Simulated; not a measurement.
# λ, α²F and ρ(T) of ThIn3 (Pm-3m), part 2 of 3

Question: is the lattice of ThIn3 (Pm-3m) stable, and if so, what are its coupling constant and resistivity?

DFT PBEsol, scalar-relativistic, plane waves, PAW.

So far. Step 3 (Ground state at the measured cell): At -8.9 GPa the cell is away from the equilibrium volume of this level: left free, it would shrink. Step 4 (Lattice stability: q 2×2×2, k 4×4×4): Among the solved wavevectors the lowest mode, translations apart, is 28.3 cm⁻¹, so these are real on this k mesh.

### 5. Electron–phonon run: q 2×2×2, k 4×4×4, scattering 8×8×8

A first run on coarse meshes.

File input.yaml:

```yaml
crystal:
  lattice:
    - [4.96, 0.0, 0.0]
    - [0.0, 4.96, 0.0]
    - [0.0, 0.0, 4.96]
  atoms:
    - { symbol: Th, position: [0.0, 0.0, 0.0] }
    - { symbol: In, position: [0.0, 0.5, 0.5] }
    - { symbol: In, position: [0.5, 0.0, 0.5] }
    - { symbol: In, position: [0.5, 0.5, 0.0] }
kpoints:
  mp_grid: { grid: [4, 4, 4] }
hamiltonian:
  xc: pbesol
scf:
  occupations: { method: methfessel_paxton, width: 0.2 }
output:
  eigenvalues: true
phonons:
  method: dfpt
  qmesh: [2, 2, 2]
  temperatures: { t_max: 400, t_step: 50 }
  qpath:
    path:
      - [[0.0, 0.0, 0.0], [0.0, 0.5, 0.0], [0.5, 0.5, 0.0], [0.0, 0.0, 0.0], [0.5, 0.5, 0.5], [0.0, 0.5, 0.0]]
      - [[0.5, 0.5, 0.5], [0.5, 0.5, 0.0]]
    npoints: 10
  electrical_resistivity:
    mesh: [8, 8, 8]
    temperatures: [20.0, 50.0, 77.0, 100.0, 150.0, 200.0, 300.0, 400.0]
  superconductivity: { mesh: [8, 8, 8], eliashberg_equations: false }
  electron_occupations: "off"
```

Command:

```console
$ dft run input.yaml --threads 8 --pin off --max-ram 20480MiB --backend cpu --events-out ev --progress --plain --runs-dir out
```

Numbers of over 12 decimals in the logs are rounded to 6 here.

The log of the run:

```text
[...]
Crystal: 4 atoms, lattice volume = 122.024 Å³
Basis set: ecut = 420 eV, 2373 PW (Γ), exchange–correlation on 72×72×72 points (8 copies of the dense FFT grid, shifted against one another)
Bands: 31, of which v1, the nominal top of the filled ones, is band 26 counted from 1 (25 counted from 0)
Symmetry: 48 space group operations
k-points: 10 of 64
[...]
SCF iter   1: F=—  HF=-29633.233875 eV  |F-HF|=—  |Δ(HF+E_count)|=         —  Δρ=2.82e-3  dr2=7.05e-3  ethr=1.77e-3  ⟨swp⟩=5.1  Hψ=1190  notcnv=0
[...]
SCF iter  10: F=-29633.230999 eV  HF=-29633.230999 eV  |F-HF|=7.28e-12  |Δ(HF+E_count)|=  7.28e-12  S|Δr|=    0.00e0  Δρ=2.22e-8  dr2=7.35e-13  ethr=1.00e-12  ⟨swp⟩=6.2  Hψ=1444  notcnv=0
SCF 1 converged in 10 iterations: F = -29633.230999 eV  dr2 = 7.35e-13
[...]
SCF iter   1: F=—  HF=-29633.233875 eV  |F-HF|=—  |Δ(HF+E_count)|=         —  Δρ=2.82e-3  dr2=7.05e-3  ethr=1.77e-3  ⟨swp⟩=5.1  Hψ=1190  notcnv=0
[...]
SCF iter  10: F=-29633.230999 eV  HF=-29633.230999 eV  |F-HF|=1.09e-11  |Δ(HF+E_count)|=  7.28e-12  S|Δr|=    0.00e0  Δρ=2.20e-8  dr2=7.01e-13  ethr=1.00e-12  ⟨swp⟩=2.5  Hψ=612  notcnv=0
SCF 2 converged in 10 iterations: F = -29633.230999 eV  dr2 = 7.01e-13
[...]
SCF converged after 10 iterations
[...]
Free energy (F): -29633.230999 eV
[...]
Internal energy: -29633.196513 eV  (E = F + TS)
E sigma→0 (E₀):  -29633.222377 eV
Entropy (-TS):   -0.034486 eV (-8.622 meV/atom)
Fermi energy:    10.214876 eV
[...]
--- Band table (eV; the first three rows and the last of 10) ---
  k-point 0: bands = [... 22 lower, 9.1871, 9.1871, 9.1871, 11.0682, 11.0682, 11.0682, 11.7489, 11.8440, ... 1 higher]
  k-point 1: bands = [... 22 lower, 9.0247, 9.0247, 9.8255, 10.1072, 10.8081, 10.8081, 11.7220, 11.8415, ... 1 higher]
  k-point 2: bands = [... 22 lower, 8.8122, 8.8122, 8.9900, 10.8451, 10.8451, 11.3294, 11.3389, 11.7058, ... 1 higher]
  k-point 9: bands = [... 22 lower, 7.3932, 8.8797, 8.8797, 8.8797, 11.6261, 11.6261, 11.6261, 11.7416, ... 1 higher]
[...]
ASR residual: 3.825e-5 → 0.000e0 eV/Å²; symmetrization residual: 1.286e-7 eV/Å²
  ASR residual per site (eV/Å²): 3.82e-5 2.88e-6 2.88e-6 2.88e-6
[...]
--- Phonons (arbitrary-q DFPT): 4 irreducible q on the 2×2×2 mesh ---
[...]
interpolated dispersion: 62 rows × 12 modes
[...]
--- Electrical resistivity: potentials and phonons of a 2×2×2 supercell ---
  scattering by harmonic phonons alone, with no dipole-dipole term; scattering by other electrons, impurities, surfaces and spin disorder is left out, and so is spin–orbit coupling
  the resistivity is that of a variational response, whose dependence on the energy is improved iteratively
  at the Fermi level of each mesh (of a tensor a third of its trace):
           mesh   spin    states/(eV spin)  plasma energy (eV)         λ      λ_tr    ħω_log (meV)
          8×8×8                     1.4878              6.0199    0.7977    0.7830           5.898
          4×4×4                     1.3844              4.8484    0.8493    0.8828           5.872
  resistivity on the deck's mesh, µΩ·cm:
     T (K)       trace/3  mesh converged            xx            yy            zz    lowest order   relaxation time
     20.00     5.7565e-1              no     5.7565e-1     5.7565e-1     5.7565e-1       7.0239e-1         5.9826e-1
     50.00      3.4269e0              no      3.4269e0      3.4269e0      3.4269e0        3.6077e0          3.6309e0
     77.00      5.9776e0              no      5.9776e0      5.9776e0      5.9776e0        6.1968e0          6.3566e0
    100.00      8.0683e0              no      8.0683e0      8.0683e0      8.0683e0        8.3406e0          8.5870e0
    150.00      1.2527e1              no      1.2527e1      1.2527e1      1.2527e1        1.2938e1          1.3336e1
    200.00      1.6969e1              no      1.6969e1      1.6969e1      1.6969e1        1.7534e1          1.8060e1
    300.00      2.5915e1              no      2.5915e1      2.5915e1      2.5915e1        2.6825e1          2.7552e1
    400.00      3.4958e1              no      3.4958e1      3.4958e1      3.4958e1        3.6281e1          3.7126e1
  mean free path at 20 K (of a tensor a third of its trace): 222 nm by what each carries, 188 by the Fermi surface alone
  Hall coefficient in a weak field at 20 K (a third of the trace): -9.948e-11 m³/C (how far it moves between the two finest meshes is not known); by each state's relaxation time: -1.061e-10 m³/C; by a constant relaxation time: -1.357e-10 m³/C
[...]
the resistivity times a path that all electrons share, by the Fermi surface of the deck's mesh alone (a third of the trace): 1.085e-15 Ω·m²
  not converged in the mesh (λ; λ_tr; the resistivity at 20 K by 71.27 %; the resistivity at 50 K by 74.07 %; the resistivity at 77 K by 73.02 %; the resistivity at 100 K by 72.25 %; the resistivity at 150 K by 70.62 %; the resistivity at 200 K by 69.27 %; the resistivity at 300 K by 67.36 %; the resistivity at 400 K by 65.99 %): between neighbouring meshes, the two finest first, λ moves by 6.48 %, λ_tr by 12.75 % and the resistivity by up to 74.07 %; an estimate, no bound, puts it up to 9.0e-7 % above the Boltzmann equation's exact value after up to 3 iterations (at most 30 are made, fewer where the estimate is under 1.0e-6 % of each spin channel's own resistivity)
  vibrations of 8 cells: unjudged by the run; compare a larger repeat
  the changes of the potential over all sites missed a rigid shift's by 0.00 % (the site terms' by 0.03 %)
  between the force constants' wavevectors the phonons are obtained by Fourier interpolation alone: phonons.electron_occupations is off
--- Superconductivity: potentials and phonons of a 2×2×2 supercell ---
  pairing by harmonic phonons, in the closed forms alone; spin fluctuations are left out, and so is spin–orbit coupling
           mesh         λ    ħω_log (meV)  μ* declared at (meV)
          8×8×8    0.7977           5.898                6.836
          4×4×4    0.8493           5.872                6.702
  λ by the species' shares of the modes' patterns: Th 0.2313, In 0.5664
  transition temperature on the deck's mesh (K), isotropic and anisotropic, restricted to the Fermi surface (FSR) and over the full bandwidth (FBW), and the last with the density of states resolved in a narrower window:
        μ*   McMillan   Allen–Dynes      iso. FSR      iso. FBW    aniso. FSR    aniso. FBW  narrow window
      0.08      3.621         3.800             -             -             -             -              -
      0.10      3.188         3.332             -             -             -             -              -
      0.12      2.774         2.888             -             -             -             -              -
      0.13      2.573         2.675             -             -             -             -              -
      0.14      2.379         2.469             -             -             -             -              -
      0.16      2.007         2.077             -             -             -             -              -
      0.20      1.344         1.384             -             -             -             -              -
  not judged without the Eliashberg equations: between neighbouring meshes, the two finest first, λ moves by 6.48 %
  vibrations of 8 cells: unjudged by the run; compare a larger repeat
[...]
```

The job ended after 70 s (8 threads of Arm Neoverse V1, shared host; peak memory 1.6 GiB).

Numbers from this step:

- resistivity at 300 K: 25.92 μΩ cm
- coupling constant λ: 0.7977
- density of states at the Fermi level: 1.488 states/eV a spin and cell
- log mean phonon energy ħω_log: 5.898 meV
- transport coupling constant λ_tr: 0.783, 0.783, 0.783 (xx, yy, zz)
- Drude plasma energy: 6.02, 6.02, 6.02 eV (xx, yy, zz)
- resistivity times mean free path: 10.85, 10.85, 10.85 × 10⁻¹⁶ Ω m² (xx, yy, zz)
- second-moment phonon energy ħω₂: 6.836 meV

The Eliashberg function α²F has structure finer than the step of the table below, so its rows give means over 0.25 meV, whole bins alone (the curve runs from 0.044 to 11.3 meV). Peaks (meV: height): α²F 4.472: 0.459, 5.269: 0.397, 6.066: 0.634, 6.862: 0.809, 7.128: 0.520, 8.456: 0.585, 9.873: 0.647; α²F tr 4.472: 0.441, 5.180: 0.459, 6.066: 0.709, 6.862: 0.774, 7.128: 0.542, 8.456: 0.537, 9.873: 0.579.

Table of Eliashberg function α²F by phonon energy; means over each step:

```tsv
phonon energy (meV)	α²F	α²F tr
0.25	0	0
0.50	8.3e-5	4.7e-5
0.75	3.3e-4	3.0e-4
1.00	9.8e-4	8.8e-4
1.25	0.00599	0.00636
1.50	0.0126	0.0132
1.75	0.0185	0.0190
2.00	0.0287	0.0284
2.25	0.0441	0.0431
2.50	0.0540	0.0516
2.75	0.0604	0.0567
3.00	0.0702	0.0655
3.25	0.0853	0.0798
3.50	0.106	0.0999
3.75	0.132	0.124
4.00	0.170	0.160
4.25	0.261	0.247
4.50	0.415	0.406
4.75	0.244	0.250
5.00	0.183	0.223
5.25	0.375	0.431
5.50	0.352	0.372
5.75	0.287	0.303
6.00	0.504	0.560
6.25	0.488	0.516
6.50	0.321	0.310
6.75	0.414	0.394
7.00	0.444	0.428
7.25	0.347	0.355
7.50	0.202	0.198
7.75	0.181	0.166
8.00	0.219	0.192
8.25	0.363	0.321
8.50	0.556	0.510
8.75	0.315	0.295
9.00	0.0650	0.0633
9.25	0.261	0.265
9.50	0.415	0.404
9.75	0.603	0.547
10.00	0.627	0.553
10.25	0.489	0.415
10.50	0.275	0.237
10.75	0.162	0.141
11.00	0.0804	0.0707
```

By its own test the run is not converged in the mesh. λ = 0.798 and 25.9 μΩ cm at 300 K. The run's own test puts 67 % between its two finest meshes on the component of the resistivity at 300 K that moves most, so it is not converged.

### 6. Coupling and resistivity: q 2×2×2, k 4×4×4, scattering 8×8×8

The next rung changes the phonon self-energy between the q points, now taken in.

Edit input.yaml of step 5 so:

```diff
@@ -31,2 +31 @@
   superconductivity: { mesh: [8, 8, 8], eliashberg_equations: false }
-  electron_occupations: "off"
```

The log of the run:

```text
[...]
Crystal: 4 atoms, lattice volume = 122.024 Å³
Basis set: ecut = 420 eV, 2373 PW (Γ), exchange–correlation on 72×72×72 points (8 copies of the dense FFT grid, shifted against one another)
Bands: 31, of which v1, the nominal top of the filled ones, is band 26 counted from 1 (25 counted from 0)
Symmetry: 48 space group operations
k-points: 10 of 64
[...]
0.13      1.179         1.206             -             -             -             -              -
      0.14      1.022         1.045             -             -             -             -              -
      0.16      0.744         0.760             -             -             -             -              -
      0.20      0.334         0.340             -             -             -             -              -
[...]
vibrations of 8 cells: unjudged by the run; compare a larger repeat
[...]
[key lines of the parts left out:]
SCF converged after 10 iterations
Free energy (F): -29633.230999 eV
Fermi energy:    10.214876 eV
```

The job ended after 2.3 min (8 threads; peak memory 4 GiB).

Numbers from this step:

```
resistivity at 300 K             : 18.69 μΩ cm
coupling constant λ              : 0.5795
log mean phonon energy ħω_log    : 7.197 meV
transport coupling constant λ_tr : 0.5632, 0.5632, 0.5632 (xx, yy, zz)
second-moment phonon energy ħω₂  : 8.021 meV
```

The run reports squared frequencies that differ by up to 49 % between the solve mesh and the fine mesh. By its own test the run is not converged in the mesh. λ = 0.580 and 18.7 μΩ cm at 300 K, against 0.798 and 25.9 in the run with q 2×2×2, k 4×4×4, scattering 8×8×8 (-27.4 % and -27.9 %). N(E_F) moves by +0.0 % and the coupling-weighted phonon energy by +17.3 %; λ goes as N/ω², which would give -27.4 % if the matrix elements stayed. The run's own test puts 60 % between its two finest meshes on the component of the resistivity at 300 K that moves most, more than that change; on the next coarser mesh the mean ρ changes by -31.0 % between the two runs, against -27.9 % on the finest.

### 7. Coupling and resistivity: cold smearing of 0.05 eV, finite displacements, step 0.01 Å

Finite displacements in a supercell are the other road to force constants and couplings; here with the base functional.

Edit input.yaml of step 6 so:

```diff
@@ -15,3 +15,3 @@
 scf:
-  occupations: { method: methfessel_paxton, width: 0.2 }
+  occupations: { method: cold, width: 0.05 }
 output:
@@ -19,4 +19,4 @@
 phonons:
-  method: dfpt
-  qmesh: [2, 2, 2]
+  method: fd
+  supercell: [2, 2, 2]
   temperatures: { t_max: 400, t_step: 50 }
@@ -31 +31,3 @@
   superconductivity: { mesh: [8, 8, 8], eliashberg_equations: false }
+  electron_occupations: "off"
+  amplitude: 0.01
```

The log of the run:

```text
[the first part of the log is left out]
  atom  17  Th     0.00000000    -0.00000000     0.00000000
  atom  18  In    -0.00000000    -0.00000000     0.00000000
  atom  19  In    -0.00000000    -0.00000000     0.00000000
  atom  20  In    -0.00000000    -0.00000000     0.00000000
  atom  21  Th     0.00000000    -0.00000000     0.00000000
  atom  22  In    -0.00000000     0.00000000    -0.00000000
  atom  23  In    -0.00000000     0.00000000     0.00000000
  atom  24  In    -0.00000000     0.00000000    -0.00000000
[...]
atom  29  Th     0.00000000    -0.00000000     0.00000000
  atom  30  In    -0.00000000    -0.00000000    -0.00000000
  atom  31  In    -0.00000000    -0.00000000     0.00000000
  atom  32  In    -0.00000000     0.00000000     0.00000000
  max |Σ_I F_I| component: 8.56e-26 eV/Å
--- Band table (eV) ---
  k-point 0: bands = ["-30.0751", "-30.0743", "-30.0743", "-30.0743", "-30.0735", "-30.0735", "-30.0735", "-30.0728", "-7.9067", "-7.9067", "-7.9067", "-7.8873", "-7.8873", "-7.8873", "-7.8873", "-7.8873", "-7.8873", "-7.8661", "-7.8661", "-7.8661", "-7.8348", "-7.8348", "-7.8348", "-7.8257", "-7.8257", "-7.8257", "-7.8257", "-7.8257", "-7.8257", "-7.8146", "-7.8146", "-7.8146", "-4.0911", "-4.0872", "-4.0872", "-4.0 [...]
  k-point 1: bands = ["-30.0747", "-30.0747", "-30.0739", "-30.0739", "-30.0739", "-30.0739", "-30.0732", "-30.0732", "-7.8970", "-7.8970", "-7.8970", "-7.8970", "-7.8768", "-7.8768", "-7.8768", "-7.8768", "-7.8612", "-7.8612", "-7.8567", "-7.8567", "-7.8567", "-7.8567", "-7.8505", "-7.8505", "-7.8303", "-7.8303", "-7.8303", "-7.8303", "-7.8202", "-7.8202", "-7.8202", "-7.8202", "-4.0784", "-4.0784", "-4.0537", "-4.0 [...]
  k-point 2: bands = ["-30.0743", "-30.0743", "-30.0743", "-30.0743", "-30.0735", "-30.0735", "-30.0735", "-30.0735", "-7.8869", "-7.8869", "-7.8869", "-7.8869", "-7.8662", "-7.8662", "-7.8662", "-7.8662", "-7.8607", "-7.8607", "-7.8607", "-7.8607", "-7.8517", "-7.8517", "-7.8517", "-7.8517", "-7.8464", "-7.8464", "-7.8464", "-7.8464", "-7.8253", "-7.8253", "-7.8253", "-7.8253", "-4.0436", "-4.0436", "-4.0436", "-4.0 [...]
  k-point 3: bands = ["-30.0739", "-30.0739", "-30.0739", "-30.0739", "-30.0739", "-30.0739", "-30.0739", "-30.0739", "-7.8706", "-7.8706", "-7.8706", "-7.8706", "-7.8706", "-7.8706", "-7.8706", "-7.8706", "-7.8491", "-7.8491", "-7.8491", "-7.8491", "-7.8491", "-7.8491", "-7.8491", "-7.8491", "-7.8491", "-7.8491", "-7.8491", "-7.8491", "-7.8491", "-7.8491", "-7.8491", "-7.8491", "-4.0495", "-4.0495", "-4.0495", "-4.0 [...]
--- Phonons: 2 displaced members + reference (amplitude 0.01 Å, Σ member SCF iterations 18) ---
  symmetry images taken by strict's conditions (phonons.symmetry_images: auto; settled by the scattering of the electrons by the phonons, which is asked for)
  ASR residual: 1.697e-4 → 0.000e0 eV/Å²; symmetrization residual: 5.871e-5 eV/Å²
  largest component of a force at the reference: 8.3e-27 eV/Å
  ASR residual per site (eV/Å²): 1.69e-4 1.70e-4 1.70e-4 1.70e-4
  Γ frequencies (cm⁻¹): 0.00 0.00 0.00 42.73 42.73 42.73 70.81 70.81 70.81 93.52 93.52 93.52
  density of states and harmonic sums: on the 14×14×14 q-mesh, interpolated from the force constants of a 2×2×2 supercell (no non-analytic term)
  largest difference from the sums on the solved wave vectors: F 5.55e-2 eV, S 1.70e-4 and C_V 4.37e-5 eV/K
  zero-point energy: 0.032458 eV/cell   skipped modes (ω ≤ 0): 216, of them read as no rigid motion or as one in doubt: 213 (1.884e0 modes/cell left out, lowest -68.46 cm⁻¹)   left out of the sums: 1.57e-1 of the cell's modes: C_V's classical limit lies that fraction below 3 k_B per atom; for a crystal, a wire or a layer, F and S can be off by more, and a phonons.interpolated_qmesh denser along its periods is the remedy for the sampling
Error: electrical resistivity: the mode of lowest frequency at the wavevector [0.0000, -0.5000, -0.5000] is imaginary, -68.46 cm⁻¹ (written negative): the force constants describe an unstable lattice; relax the structure, enlarge phonons.supercell (under dfpt, kpoints.mp_grid), or, with a block electrical_resistivity or superconductivity, name a file of force constants under which the crystal is stable (phonons.electron_phonon_force_constants)
The harmonic force constants that this run solved are whole in <dir>
```

Elapsed: 34 s, on 8 threads; peak memory 6.8 GiB.

The run ended with an error.

The program's message: “electrical resistivity: the mode of lowest frequency at the wavevector [0.0000, -0.5000, -0.5000] is imaginary, -68.46 cm⁻¹ (written negative): the force constants describe an unstable lattice; relax …”

The run stops because a mode is imaginary on the scattering mesh, where no scattering rate is defined; denser k meshes, other smearings and, between solved wavevectors, finer q meshes show whether the instability is real.

(Continued in part 3 of 3.)

[Logs are printed without paths, hosts, clocks, repeated set-up lines and the standing remarks that a program may print on its own settings, such as how far it seeks lower states.]

[Hosts, paths, dates, database ids (printed as entryN), source tags and the programs' standing remarks are cut or masked in the printed files.]
